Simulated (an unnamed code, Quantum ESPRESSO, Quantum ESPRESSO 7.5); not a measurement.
# Band edges of 1T-CaCl2, 1 layer under strain

How do the band edges of 1T-CaCl2, 1 layer move against the vacuum when the sheet is stretched?

Method: plane-wave DFT, PBE, GBRV ultrasoft pseudopotentials (geometry by the unnamed code with PAW datasets; geometry under PBE), in Quantum ESPRESSO 7.5.

Report form: the programs' logs are mostly left out.

## (1) The starting structure

The cell holds 3 atoms: 2 Cl and 1 Ca. Cell: a = 3.762 Å, b = 3.762 Å, c = 18.247 Å, α = 90.0°, β = 90.0°, γ = 120.0°. It derives from CaCl2. Vacuum lies along c.

This sheet is a model structure: its symmetry is held, and its stability is not tested here.

## (2) Relaxation with the unnamed code

A relaxation in the unnamed code fixes the structure of this slab for the runs on it.

input.yaml

```yaml
crystal:
  lattice:
    - [3.762452, 0.0, 0.0]
    - [-1.881226, 3.2583790125, 0.0]
    - [0.0, 0.0, 18.2473141615]
  atoms:
    - { symbol: Cl, position: [0.6666666667, 0.3333333333, 0.4110193935] }
    - { symbol: Ca, position: [0.0, 0.0, 0.5] }
    - { symbol: Cl, position: [0.3333333333, 0.6666666667, 0.5889806065] }
kpoints:
  mp_grid: { grid: [12, 12, 1] }
hamiltonian:
  xc: pbe
scf:
  occupations: { method: fermi_dirac, width: 0.05 }
  convergence: { dr2_threshold: 1.0e-08 }
efield:
  axis: 3
  dipole_correction: true
  ramp_position: 0.97
  ramp_width: 0.04
relax:
  f_tol: 0.01
  cell: { fix: [c, alpha, beta] }
output:
  write_potential: true
  write_density: true
  volumetric_format: npy
```

Run with:

```
$ dft run input.yaml --threads 2 --pin off --max-ram 4096MiB --backend cpu --events-out ev --progress --plain --runs-dir out
```

The job ended after 18 s (2 threads of Arm Neoverse V1, shared host; peak memory 0.45 GiB).

Relaxation path:

```
step  energy less that of the first step (eV)  largest force component (eV/Å)  pressure (GPa)  volume (Å³)
   1                                   0.0000                          0.2576            0.97       223.70
   2                                  -0.2053                          0.1785            0.85       246.05
   3                                  -0.2681                          0.1078           -0.12       267.81
   4                                  -0.2710                          0.0144           -0.02       269.03
   5                                  -0.2710                          0.0006            0.00       269.18
  6*                                  -0.2724                          0.0007            0.01       269.18
```

Relaxation steps marked * repeat the geometry before them on a plane-wave basis chosen anew for their cell, so energy and pressure can jump there.

```
cell as run  before  after  change
      a (Å)   3.762  4.127  +9.7 %
      b (Å)   3.762  4.127  +9.7 %
```

The atoms that moved most (Å, along periodic axes as changes of fractional coordinates times the final cell, across vacuum about the mean position):

```
atom     dx     dy      dz  length
 Cl1  0.000  0.000   0.222   0.222
 Cl3  0.000  0.000  -0.222   0.222
```

The relaxed structure:

```xyz
3
Lattice="4.1272 0.0000 0.0000 -2.0636 3.5743 0.0000 0.0000 0.0000 18.2473" Properties=species:S:1:pos:R:3
Cl    2.0636    1.1914    7.7215
Ca    0.0000    0.0000    9.1237
Cl    0.0000    2.3829   10.5258
```

Numbers from this step:

| Property | Result |
| --- | --- |
| free energy | -3983.0656 eV |
| Fermi energy | -2.227 eV |
| gap by band count | 5.799 eV |
| symmetry operations | 6 |
| dipole along the normal | 6.27e-7 e·Å |
| vacuum level at the upper face over a Fermi level inside the gap | 5.229 eV |
| vacuum level at the lower face over a Fermi level inside the gap | 5.229 eV |

## (3) Running the series

Under ESM bc1 levels count from the vacuum, or from the mean of the two vacuum levels where the sheet has a dipole, so band edges at unlike strains can be compared.

Level of this step: plane-wave DFT, PBE, GBRV ultrasoft pseudopotentials (Quantum ESPRESSO 7.5).

run.py

```python
import json
import numpy as np
from ase import Atoms
from ase.calculators.espresso import Espresso, EspressoProfile

profile = EspressoProfile(command='mpirun -n 2 pw.x -nk 2', pseudo_dir='../pseudo')
pseudopotentials = {'Ca': 'ca_pbe_v1.uspp.F.UPF', 'Cl': 'cl_pbe_v1.4.uspp.F.UPF'}
system = {'ecutwfc': 40, 'ecutrho': 200, 'occupations': 'smearing', 'smearing': 'fd', 'degauss': 0.002}


def calculator(name, kpts, **extra):
    data = dict(control=dict(tprnfor=True, verbosity='high', disk_io='none'),
                system=system | extra,
                electrons=dict(conv_thr=1e-09, mixing_beta=0.4, mixing_mode='plain',
                               electron_maxstep=100))
    return Espresso(profile=profile, directory=name, pseudopotentials=pseudopotentials, kpts=kpts, input_data=data)


def centre(atoms):
    z = atoms.positions[:, 2]
    atoms.positions[:, 2] -= (z.max() + z.min()) / 2  # ESM wants the slab about z = 0
    return atoms

sheet = Atoms(
    ['Cl', 'Ca', 'Cl'],
    scaled_positions=[
        [0.6666666667, 0.3333333333, 0.4231595501],
        [0.0000000000, 0.0000000000, 0.4999999969],
        [0.3333333333, 0.6666666667, 0.5768404530]],
    cell=[
        [4.127219323136, 0.000000000000, 0.000000000000],
        [-2.063609661568, 3.574276780826, 0.000000000000],
        [0.000000000000, 0.000000000000, 18.247314161500]],
    pbc=True)

rows = []
for strain in [-0.03, -0.015, 0.0, 0.015, 0.03]:
    atoms = sheet.copy()
    atoms.set_cell(sheet.cell.array * [[1 + strain], [1 + strain], [1]], scale_atoms=True)
    atoms = centre(atoms)
    atoms.calc = calculator(f's{strain:+.3f}', (12, 12, 1), assume_isolated='esm', esm_bc='bc1', nbnd=16)
    energy = atoms.get_potential_energy()
    levels = np.array([atoms.calc.get_eigenvalues(kpt=i) for i in range(len(atoms.calc.get_ibz_k_points()))])
    top, bottom = levels[:, 11].max(), levels[:, 12].min()
    direct = (levels[:, 12] - levels[:, 11]).min()
    rows.append([strain, energy, top, bottom, direct])
    print(f'strain {strain:+.3f}: E = {energy:.5f} eV, valence top {top:.3f}, conduction bottom {bottom:.3f}, '
          f'gap {bottom - top:.3f}, least direct gap {direct:.3f} eV')

x, energy, top, bottom, direct = np.array(rows).T
area = np.linalg.norm(np.cross(*sheet.cell[:2]))
stiffness = np.polyfit(x, energy, 2)[0] / area * 16.0218  # C11 + C12, heights clamped
print(f'valence and conduction edges move by {np.polyfit(x, top, 1)[0]:.2f} and {np.polyfit(x, bottom, 1)[0]:.2f} eV per unit biaxial strain')
print(f'C11 + C12 with clamped heights: {stiffness:.1f} N/m')
json.dump(dict(rows=rows, stiffness=stiffness), open('result.json', 'w'))
```

Run with:

```
$ OMP_NUM_THREADS=1 python run.py
```

This step gave:

```
biaxial stiffness : 50.68 N/m
```

Table of band edge from the vacuum level by biaxial strain:

```
biaxial strain (%)  valence top (eV)  conduction bottom (eV)
             -3.00             -8.22                   -2.39
             -1.50             -8.19                   -2.37
              0.00             -8.17                   -2.36
              1.50             -8.14                   -2.36
              3.00             -8.10                   -2.37
```

Gap against biaxial strain:

```
biaxial strain (%)  on the mesh (eV)  least direct (eV)
             -3.00              5.83               6.11
             -1.50              5.82               6.08
              0.00              5.80               6.03
              1.50              5.77               5.98
              3.00              5.74               5.89
```

The energy over the lowest by biaxial strain:

```
biaxial strain (%)  energy over the lowest (meV)
             -3.00                          45.4
             -1.50                          11.0
              0.00                             0
              1.50                          9.89
              3.00                          38.5
```

## (4) Running the series: PBEsol, GBRV ultrasoft

Level of this step: plane-wave DFT, PBEsol, GBRV ultrasoft pseudopotentials (Quantum ESPRESSO 7.5).

run.py, as its differences from the input of step 3:

```diff
@@ -6,3 +6,3 @@
 profile = EspressoProfile(command='mpirun -n 2 pw.x -nk 2', pseudo_dir='../pseudo')
-pseudopotentials = {'Ca': 'ca_pbe_v1.uspp.F.UPF', 'Cl': 'cl_pbe_v1.4.uspp.F.UPF'}
+pseudopotentials = {'Ca': 'ca_pbesol_v1.uspp.F.UPF', 'Cl': 'cl_pbesol_v1.4.uspp.F.UPF'}
 system = {'ecutwfc': 40, 'ecutrho': 200, 'occupations': 'smearing', 'smearing': 'fd', 'degauss': 0.002}
```

Run with:

```
$ OMP_NUM_THREADS=1 python run.py
```

Numbers from this step:

- biaxial stiffness: 46.61 N/m

Table of band edge from the vacuum level by biaxial strain:

```
biaxial strain (%)  valence top (eV)  conduction bottom (eV)
             -3.00             -8.21                   -2.48
             -1.50             -8.19                   -2.46
              0.00             -8.16                   -2.44
              1.50             -8.13                   -2.44
              3.00             -8.10                   -2.43
```

Gap against biaxial strain:

```
biaxial strain (%)  on the mesh (eV)  least direct (eV)
             -3.00              5.73               6.02
             -1.50              5.73               5.99
              0.00              5.72               5.95
              1.50              5.69               5.91
              3.00              5.66               5.81
```

Table of energy over the lowest by biaxial strain:

```
biaxial strain (%)  energy over the lowest (meV)
             -3.00                          5.11
             -1.50                             0
              0.00                          16.4
              1.50                          52.1
              3.00                           105
```

## (5) The script, with ecutrho = 20

One more run, with a changed input.

Level of this step: plane-wave DFT, PBE, GBRV ultrasoft pseudopotentials (Quantum ESPRESSO 7.5).

run.py, as its differences from the input of step 3:

```diff
@@ -7,3 +7,3 @@
 pseudopotentials = {'Ca': 'ca_pbe_v1.uspp.F.UPF', 'Cl': 'cl_pbe_v1.4.uspp.F.UPF'}
-system = {'ecutwfc': 40, 'ecutrho': 200, 'occupations': 'smearing', 'smearing': 'fd', 'degauss': 0.002}
+system = {'ecutwfc': 40, 'ecutrho': 20, 'occupations': 'smearing', 'smearing': 'fd', 'degauss': 0.002}
 
@@ -14,3 +14,3 @@
                 electrons=dict(conv_thr=1e-09, mixing_beta=0.4, mixing_mode='plain',
-                               electron_maxstep=100))
+                               electron_maxstep=60))
     return Espresso(profile=profile, directory=name, pseudopotentials=pseudopotentials, kpts=kpts, input_data=data)
@@ -36,3 +36,3 @@
 rows = []
-for strain in [-0.03, -0.015, 0.0, 0.015, 0.03]:
+for strain in [-0.03, -0.015, 0.0]:
     atoms = sheet.copy()
```

Run with:

```
$ OMP_NUM_THREADS=1 python run.py
```

The input was rejected at the start.

The fault put into the input: a density cutoff under four times the waves' (ecutrho = 20).

ecutrho can't lie under ecutwfc; four times for norm-conserving files and more for ultrasoft ones is the rule.

## (6) Worked from the printed numbers

Under equal strain ε in the plane, E = A (C11 + C12) ε². From the points at ±1.5 %: d²E/dε² = (11.05 + 9.89 − 2 × 0.00) meV / 0.015² = 93 eV, and 93/(2 × 14.752 Å²) × 16.02 = 51 N/m.

## (7) What came out

| Property | Result |
| --- | --- |
| C11 + C12, heights clamped, PBE, GBRV ultrasoft | 51 N/m |
| gap on the mesh at zero strain, PBE, GBRV ultrasoft | 5.80 eV |
| valence top below the vacuum at zero strain, PBE, GBRV ultrasoft | 8.17 eV |
| shift of the valence top per unit biaxial strain, PBE, GBRV ultrasoft | 1.9 eV |
| shift of the conduction bottom per unit biaxial strain, PBE, GBRV ultrasoft | 0.3 eV |
| C11 + C12, heights clamped, PBEsol, GBRV ultrasoft | 47 N/m |
| gap on the mesh at zero strain, PBEsol, GBRV ultrasoft | 5.72 eV |
| valence top below the vacuum at zero strain, PBEsol, GBRV ultrasoft | 8.16 eV |
| shift of the valence top per unit biaxial strain, PBEsol, GBRV ultrasoft | 1.9 eV |
| shift of the conduction bottom per unit biaxial strain, PBEsol, GBRV ultrasoft | 0.7 eV |

**Reading.** The sheet's biaxial stiffness comes to 51 N/m and its gap at zero strain to 5.80 eV (PBE, GBRV ultrasoft). From −3 % to +3 % the gap on the mesh goes from 5.83 to 5.74 eV; it is indirect at every strain. Heights are clamped under strain, which makes a sheet with several atomic planes too stiff. Zero strain is the PBE cell; under PBEsol the energy is lowest near -2.0 %, so its stiffness is taken away from its own minimum. Semilocal gaps are too small.

[Logs are printed without paths, hosts, clocks, repeated set-up lines and the standing remarks that a program may print on its own settings, such as how far it seeks lower states.]

[Hosts, paths, dates, database ids (printed as entryN), source tags and the programs' standing remarks are cut or masked in the printed files.]

[Maps of the electrostatic potential energy from the unnamed code leave out the sawtooth potential of an applied field or a dipole correction, so their vacuum need not be flat; planar profiles and work functions include it.]
